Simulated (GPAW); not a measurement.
# N K-edge XANES of wurtzite (GaN)₁₋ₓ(AlN)ₓ at x = 1

What does the N K edge look like in wurtzite (GaN)₁₋ₓ(AlN)ₓ at x = 1?

Method: X-ray absorption from dipole matrix elements to empty bands, plane-wave PAW LDA, in GPAW 26.7.0.

## Step 1: The starting structure

It takes space group P6_3mc (No. 186, hexagonal). Conventional cell: a = 3.112 Å, b = 3.112 Å, c = 4.982 Å, α = 90.00°, β = 90.00°, γ = 120.00°. Nearest to Al lie 4 N at 1.89 Å. Nearest to N lie 4 Al at 1.89 Å. 16-atom wurtzite cell, 8 of 8 Ga sites taken by Al at random, lattice constants typed for the ends and interpolated (Vegard). Farther neighbours and most contacts between anions are not listed.

Coordinates:

```xyz
16
Lattice="6.2240 0.0000 0.0000 0.0000 5.3901 0.0000 0.0000 0.0000 4.9820" Properties=species:S:1:pos:R:3 pbc="T T T"
Al    0.0000    0.0000    0.0000
N     0.0000    1.7967    0.5975
Al    0.0000    1.7967    2.4910
N     0.0000    0.0000    3.0885
Al    1.5560    2.6951    0.0000
N     1.5560    4.4918    0.5975
Al    1.5560    4.4918    2.4910
N     1.5560    2.6951    3.0885
Al    3.1120    0.0000    0.0000
N     3.1120    1.7967    0.5975
Al    3.1120    1.7967    2.4910
N     3.1120    0.0000    3.0885
Al    4.6680    2.6951    0.0000
N     4.6680    4.4918    0.5975
Al    4.6680    4.4918    2.4910
N     4.6680    2.6951    3.0885
```

## Step 2: Relaxation

The cell was built by hand, so its atoms are relaxed first: near-edge features follow bond lengths closely.

File relax.py:

```python
import numpy as np
from ase import Atoms
from ase.parallel import parprint, paropen
from gpaw import GPAW, PW, FermiDirac, Mixer, MixerDif, setup_paths
from ase.optimize import BFGS

atoms = Atoms('AlNAlNAlNAlNAlNAlNAlNAlN',
    cell=[[6.224, 0, 0],
     [0, 5.390142, 0],
     [0, 0, 4.982]],
    scaled_positions=[[0, 0, 0],
     [0, 0.333333, 0.119938],
     [0, 0.333333, 0.5],
     [0, 0, 0.619938],
     [0.25, 0.5, 0],
     [0.25, 0.833333, 0.119938],
     [0.25, 0.833333, 0.5],
     [0.25, 0.5, 0.619938],
     [0.5, 0, 0],
     [0.5, 0.333333, 0.119938],
     [0.5, 0.333333, 0.5],
     [0.5, 0, 0.619938],
     [0.75, 0.5, 0],
     [0.75, 0.833333, 0.119938],
     [0.75, 0.833333, 0.5],
     [0.75, 0.5, 0.619938]],
    pbc=True)
atoms.calc = GPAW(legacy_gpaw=True, mode=PW(500, force_complex_dtype=True), xc='LDA', setups={},
    kpts={'size': (3, 3, 4), 'gamma': True}, occupations=FermiDirac(0.08),
    charge=0, mixer=Mixer(0.1, 5, 50), maxiter=150,
    convergence={'density': 0.0001, 'eigenstates': 1e-6}, txt='relax.txt')
steps = []
opt = BFGS(atoms, logfile='-')
opt.attach(lambda: steps.append([atoms.get_potential_energy(), float(np.linalg.norm(atoms.get_forces(), axis=1).max())]))
done = opt.run(fmax=0.05, steps=30)
out = dict(done=bool(done), steps=steps, frac=atoms.get_scaled_positions().tolist())
import json
with paropen('out.json', 'w') as f:
    json.dump(out, f)
```

Run with:

```bash
> OMP_NUM_THREADS=1 mpirun -n 4 gpaw python relax.py
```

Numbers of over 12 decimals in the logs are rounded to 6 here.

The program printed:

```text
Input parameters:
  convergence: {density: 0.0001,
                eigenstates: 1e-06}
  kpts: {gamma: True,
         size: (3, 3, 4)}
  maxiter: 150
  mixer: {backend: pulay,
          beta: 0.1,
          method: separate,
          nmaxold: 5,
          weight: 50}
  mode: {ecut: 500.0,
         force_complex_dtype: True,
         name: pw}
  occupations: {fixmagmom: False,
                name: fermi-dirac,
[...]
Fermi level: 7.80465

Gap: 4.156 eV
Transition (v -> c):
  (s=0, k=0, n=31, [0.00, 0.00, 0.00]) -> (s=0, k=0, n=32, [0.00, 0.00, 0.00])
No difference between direct/indirect transitions

Forces in eV/Ang:
[...]
14 Al   -0.00129   -0.00177   -0.00201
 15 N    -0.00044   -0.00135   -0.00416
Step     Time          Energy          fmax
BFGS:    0 02:51:24     -126.346343        0.121410
BFGS:    1 02:51:30     -126.348690        0.078037
BFGS:    2 02:51:36     -126.350228        0.015908
[key lines of the parts left out:]
Converged after 5 iterations.
Dipole moment: (-0.000000, 4.447961, -6.921589) |e|*Ang
Free energy:   -126.350228
```

Run time: 32 s. Hardware: 4 MPI ranks of Arm Neoverse V1, shared host; peak memory 0.27 GiB.

In 2 steps the energy fell by 4 meV (energies extrapolated to zero smearing) and the largest force to 0.016 eV/Å. No atom moved by more than 0.005 Å.

## Step 3: The field without a hole

The ground state comes first: it tells whether the system has a gap, which decides how the excited electron is treated.

File scf.py:

```python
import numpy as np
from ase import Atoms
from ase.parallel import parprint, paropen
from gpaw import GPAW, PW, FermiDirac, Mixer, MixerDif, setup_paths
from gpaw.test import gen
setup_paths.insert(0, '.')
gen('N', name='nch1s', xcname='LDA', corehole=(1, 0, 0), write_xml=True)
from gpaw.mpi import world
world.barrier()

atoms = Atoms('AlNAlNAlNAlNAlNAlNAlNAlN',
    cell=[[6.224, 0, 0],
     [0, 5.390142, 0],
     [0, 0, 4.982]],
    scaled_positions=[[0, 0.9999632, 0.0009048],
     [0, 0.3331413, 0.118979],
     [0, 0.3333323, 0.5008833],
     [0, 0.9999946, 0.6190664],
     [0.249999, 0.4999673, 0.0009026],
     [0.250012, 0.8331349, 0.1189792],
     [0.2499991, 0.8333282, 0.5008819],
     [0.2500119, 0.4999973, 0.6190686],
     [0.5, 0.9999691, 0.0009008],
     [0.5, 0.333138, 0.1189803],
     [0.5, 0.3333264, 0.5008793],
     [0.5, 0.9999981, 0.6190675],
     [0.750001, 0.4999673, 0.0009026],
     [0.749988, 0.8331349, 0.1189792],
     [0.7500009, 0.8333282, 0.5008819],
     [0.7499881, 0.4999973, 0.6190686]],
    pbc=True)
atoms.calc = calc = GPAW(legacy_gpaw=True, mode=PW(500, force_complex_dtype=True), xc='LDA', setups={1: 'nch1s'},
    kpts={'size': (4, 5, 5), 'gamma': True}, occupations=FermiDirac(0.05),
    charge=0, mixer=Mixer(0.1, 5, 50), maxiter=150,
    convergence={'density': 0.0001, 'eigenstates': 1e-6}, txt='scf.txt')
energy = atoms.get_potential_energy() + calc.get_reference_energy()
ef = calc.get_fermi_level()
out = dict(energy=energy, fermi=ef, forces=atoms.get_forces().tolist())
parprint(f'all-electron energy {energy:.4f} eV, Fermi level {ef:.4f} eV')
ev = np.array([[calc.get_eigenvalues(k, s) for k in range(len(calc.get_ibz_k_points()))] for s in range(calc.get_number_of_spins())])
out['homo'], out['lumo'], out['counts'] = ev[ev < ef].max(), ev[ev > ef].min(), sorted(set((ev < ef).sum((0, 2)).tolist()))
out['filled'] = (ev[:, 0] < ef).sum(1).tolist()
import json
with paropen('out.json', 'w') as f:
    json.dump(out, f)
```

Run with:

```bash
> OMP_NUM_THREADS=1 mpirun -n 4 gpaw python scf.py
```

The program printed:

```text
Input parameters:
  convergence: {density: 0.0001,
                eigenstates: 1e-06}
  kpts: {gamma: True,
         size: (4, 5, 5)}
  maxiter: 150
  mixer: {backend: pulay,
          beta: 0.1,
          method: separate,
          nmaxold: 5,
          weight: 50}
  mode: {ecut: 500.0,
         force_complex_dtype: True,
         name: pw}
  occupations: {fixmagmom: False,
                name: fermi-dirac,
                width: 0.05}
  setups: {1: nch1s}

Initialize ...

[... PAW data sets ...]

Reference energy: -64394.366007  # eV

Spin-paired calculation

[... convergence settings ...]
Symmetries present (total): 2
  [... symmetry matrices ...]

100 k-points: 4 x 5 x 5 Monkhorst-Pack grid + [1/8,0.000000,0.000000]
39 k-points in the irreducible part of the Brillouin zone
       k-points in crystal coordinates                weights
   0:     0.00000000    0.00000000    0.00000000          1/100
   1:     0.00000000    0.00000000    0.20000000          2/100
   2:     0.00000000    0.00000000    0.40000000          2/100
   3:     0.00000000    0.20000000   -0.40000000          2/100
   4:     0.00000000    0.20000000   -0.20000000          2/100
   5:     0.00000000    0.20000000    0.00000000          2/100
   6:     0.00000000    0.20000000    0.20000000          2/100
   7:     0.00000000    0.20000000    0.40000000          2/100
   8:     0.00000000    0.40000000   -0.40000000          2/100
   9:     0.00000000    0.40000000   -0.20000000          2/100
          ...
  38:     0.50000000    0.40000000    0.40000000          2/100

Wave functions: Plane wave expansion
  Cutoff energy: 500.000 eV
  Number of coefficients (min, max): 4220, 4279
  Pulay-stress correction: 0.000000 eV/Ang^3 (de/decut=0.000000)
  Using FFTW library
  Wavefunction extrapolation:
    Improved wavefunction reuse through dual PAW basis

Occupation numbers: Fermi-Dirac:
  width: 0.0500  # eV

Eigensolver
   Davidson(niter=2)

Densities:
  Coarse grid: 35*28*27 grid
  Fine grid: 70*56*54 grid
  Total Charge: 0.000000

Density mixing:
  Method: separate
  Backend: pulay
  Linear mixing parameter: 0.1
  old densities: 5
  Width of damping distribution: 1.1
  Damping of long wavelength oscillations: 50

[... Hamiltonian set-up ...]
Number of atoms: 16
Number of atomic orbitals: 64
Number of bands in calculation: 43
Number of valence electrons: 64
Bands to converge: occupied

... initialized

Initializing position-dependent things.

Density initialized from atomic densities
Creating initial wave functions:
  43 bands from LCAO basis set

Positions:
   0 Al     0.000000    5.389944    0.004508    ( 0.0000,  0.0000,  0.0000)
   1 N      0.000000    1.795679    0.592753    ( 0.0000,  0.0000,  0.0000)
   2 Al     0.000000    1.796708    2.495401    ( 0.0000,  0.0000,  0.0000)
   3 N      0.000000    5.390113    3.084189    ( 0.0000,  0.0000,  0.0000)
   4 Al     1.555994    2.694895    0.004497    ( 0.0000,  0.0000,  0.0000)
   5 N      1.556075    4.490715    0.592754    ( 0.0000,  0.0000,  0.0000)
   6 Al     1.555994    4.491757    2.495394    ( 0.0000,  0.0000,  0.0000)
[...]
13 N      4.667925    4.490715    0.592754    ( 0.0000,  0.0000,  0.0000)
  14 Al     4.668006    4.491757    2.495394    ( 0.0000,  0.0000,  0.0000)
  15 N      4.667926    2.695056    3.084200    ( 0.0000,  0.0000,  0.0000)

Unit cell:
           periodic     x           y           z      points  spacing
  1. axis:    yes    6.224000    0.000000    0.000000    35     0.1778
  2. axis:    yes    0.000000    5.390142    0.000000    28     0.1925
  3. axis:    yes    0.000000    0.000000    4.982000    27     0.1845

  Lengths:   6.224000   5.390142   4.982000
  Angles:   90.000000  90.000000  90.000000

Effective grid spacing dv^(1/3) = 0.1849

iter:   1  -141.707795
iter:   2  -134.573420   -1.05  -0.56
iter:   3  -126.633937   -0.42  -0.67
iter:   4  -126.658658   -1.09  -1.07
iter:   5  -126.395157   -1.88  -1.41
iter:   6  -126.353028   -2.86  -1.97
iter:   7  -126.356045   -3.52  -2.33
iter:   8  -126.350466c  -3.66  -2.44
iter:   9  -126.350481c  -5.52  -3.77
iter:  10  -126.350523c  -5.49  -3.79
iter:  11  -126.350479c  -5.56  -3.45
iter:  12  -126.350479c  -7.21c -4.34c

Converged after 12 iterations.

Dipole moment: (-0.000000, 4.448451, -6.923058) |e|*Ang

Energy contributions relative to reference atoms: (reference = -64394.366007)

Kinetic:       +109.860697
Potential:      -88.125459
External:        +0.000000
XC:            -147.508132
Entropy (-ST):   -0.000000
Local:           -0.577586
SIC:             +0.000000
--------------------------
Free energy:   -126.350479
Extrapolated:  -126.350479

Showing only first 2 kpts
 Kpt  Band  Eigenvalues  Occupancy
  0    30      5.68096    2.00000
  0    31      5.90494    2.00000
  0    32     10.06107    0.00000
  0    33     11.48473    0.00000

  1    30      5.62132    2.00000
  1    31      5.62222    2.00000
  1    32     10.73291    0.00000
  1    33     10.98298    0.00000

Fermi level: 7.13111

Gap: 4.156 eV
Transition (v -> c):
  (s=0, k=0, n=31, [0.00, 0.00, 0.00]) -> (s=0, k=0, n=32, [0.00, 0.00, 0.00])
No difference between direct/indirect transitions

Forces in eV/Ang:
  0 Al    0.00000   -0.01217   -0.00656
  1 N     0.00000   -0.00975    0.00371
  2 Al    0.00000   -0.00119   -0.00442
  3 N     0.00000   -0.00067    0.00548
  4 Al   -0.00003   -0.01190   -0.00706
  5 N    -0.00065   -0.00873    0.00411
  6 Al    0.00009   -0.00163   -0.00508
[...]
13 N     0.00065   -0.00873    0.00411
 14 Al   -0.00009   -0.00163   -0.00508
 15 N     0.00055   -0.00113    0.00524
Scalar-relativistic atomic LDA calculation for N (Nitrogen, Z=7)
Core hole in 1s state (1s occupation: 2.0)
300 radial gridpoints.
|------------------------------------------------|
|------------------------------------------------|
[... the atom generator's iteration count ...]

Energy contributions:
-------------------------
Kinetic:      +53.816217
XC:            -6.142385
Potential:   -101.727472
-------------------------
Total:        -54.053639

state      eigenvalue         ekin         rmax
-----------------------------------------------
1s^2.0 :   -14.019608    21.782698        0.149
2s^2.0 :    -0.676924     2.368146        1.016
2p^3.0 :    -0.265967     1.838177        0.965
-----------------------------------------------
(units: Bohr and Hartree)

Generating PAW setup
Kinetic energy of the core from tauc = 43.592016
Cutoffs:
rc(s)=1.140
rc(p)=1.000
rc(d)=1.090
rc(vbar)=1.120
rc(comp)=1.090
rc(nct)=1.140

Kinetic energy of the core states: 43.565395
Charge: 0.0
Core electrons: 2.0
Valence electrons: 5.0
Pseudo-core charge: 0.013034
Shape function alpha=8.417
Pseudo-electron charge 5.012684
state    eigenvalue         norm
--------------------------------
2s(2) :    -0.676924     1.071713
*s    :     0.323076
2p(3) :    -0.265967     0.952074
*p    :     0.734033
*d    :     0.000000
--------------------------------

Diagonalizing with gridspacing h=0.050

state   all-electron     PAW
-------------------------------
2s:      -0.676924    -0.677975
2p:      -0.265967    -0.268121
*d:                    0.048644
*f:                    0.076426
-------------------------------
all-electron energy -64520.7165 eV, Fermi level 7.1311 eV
```

The job ended after 44 s (4 MPI ranks; peak memory 0.29 GiB; 2.9 min of CPU time).

The mesh shows a gap of 4.16 eV. The excited electron is kept all the same, so that all members of the series, with or without a gap, are treated alike.

## Step 4: Cell without a hole, the energy reference

The photon energy needs a difference of total energies, so the cell and mesh of the coming hole run are first run without a hole.

Edit scf.py of step 3 so:

```diff
@@ -32,3 +32,3 @@
 atoms.calc = calc = GPAW(legacy_gpaw=True, mode=PW(500, force_complex_dtype=True), xc='LDA', setups={1: 'nch1s'},
-    kpts={'size': (4, 5, 5), 'gamma': True}, occupations=FermiDirac(0.05),
+    kpts={'size': (3, 3, 3), 'gamma': True}, occupations=FermiDirac(0.02),
     charge=0, mixer=Mixer(0.1, 5, 50), maxiter=150,
```

The program printed:

```text
Input parameters:
  convergence: {density: 0.0001,
                eigenstates: 1e-06}
  kpts: {gamma: True,
         size: (3, 3, 3)}
  maxiter: 150
  mixer: {backend: pulay,
          beta: 0.1,
          method: separate,
          nmaxold: 5,
          weight: 50}
  mode: {ecut: 500.0,
         force_complex_dtype: True,
         name: pw}
  occupations: {fixmagmom: False,
                name: fermi-dirac,
[...]
--------------------------------
2s(2) :    -0.676924     1.071713
*s    :     0.323076
2p(3) :    -0.265967     0.952074
*p    :     0.734033
*d    :     0.000000
--------------------------------

Diagonalizing with gridspacing h=0.050

state   all-electron     PAW
-------------------------------
2s:      -0.676924    -0.677975
2p:      -0.265967    -0.268121
*d:                    0.048644
*f:                    0.076426
-------------------------------
all-electron energy -64520.7085 eV, Fermi level 6.7168 eV
[key lines of the parts left out:]
Converged after 12 iterations.
Dipole moment: (-0.000000, 4.447401, -6.921000) |e|*Ang
Free energy:   -126.342537
Fermi level: 6.71681
```

Elapsed: 15 s, on 4 MPI ranks; peak memory 0.23 GiB; 58 s of CPU time.

Reference energy: -64520.709 eV with the cores included.

(Part 1 of 2 ends here.)

[Banner, clock and machine lines of the logs are left out without a mark of their own.]

[Logs are printed without paths, hosts, clocks, repeated set-up lines and the standing remarks that a program may print on its own settings, such as how far it seeks lower states.]

[Hosts, paths, dates, database ids (printed as entryN), source tags and the programs' standing remarks are cut or masked in the printed files.]

[Lists of maxima count a maximum above −3 eV only where it reaches 4 % of the highest in the window and stands out from its surroundings by 2 % of it (1.5 % where it reaches 55 %); shoulders and weaker maxima are passed over, and of the rest the first, up to two pre-edge ones and the few strongest are named.]
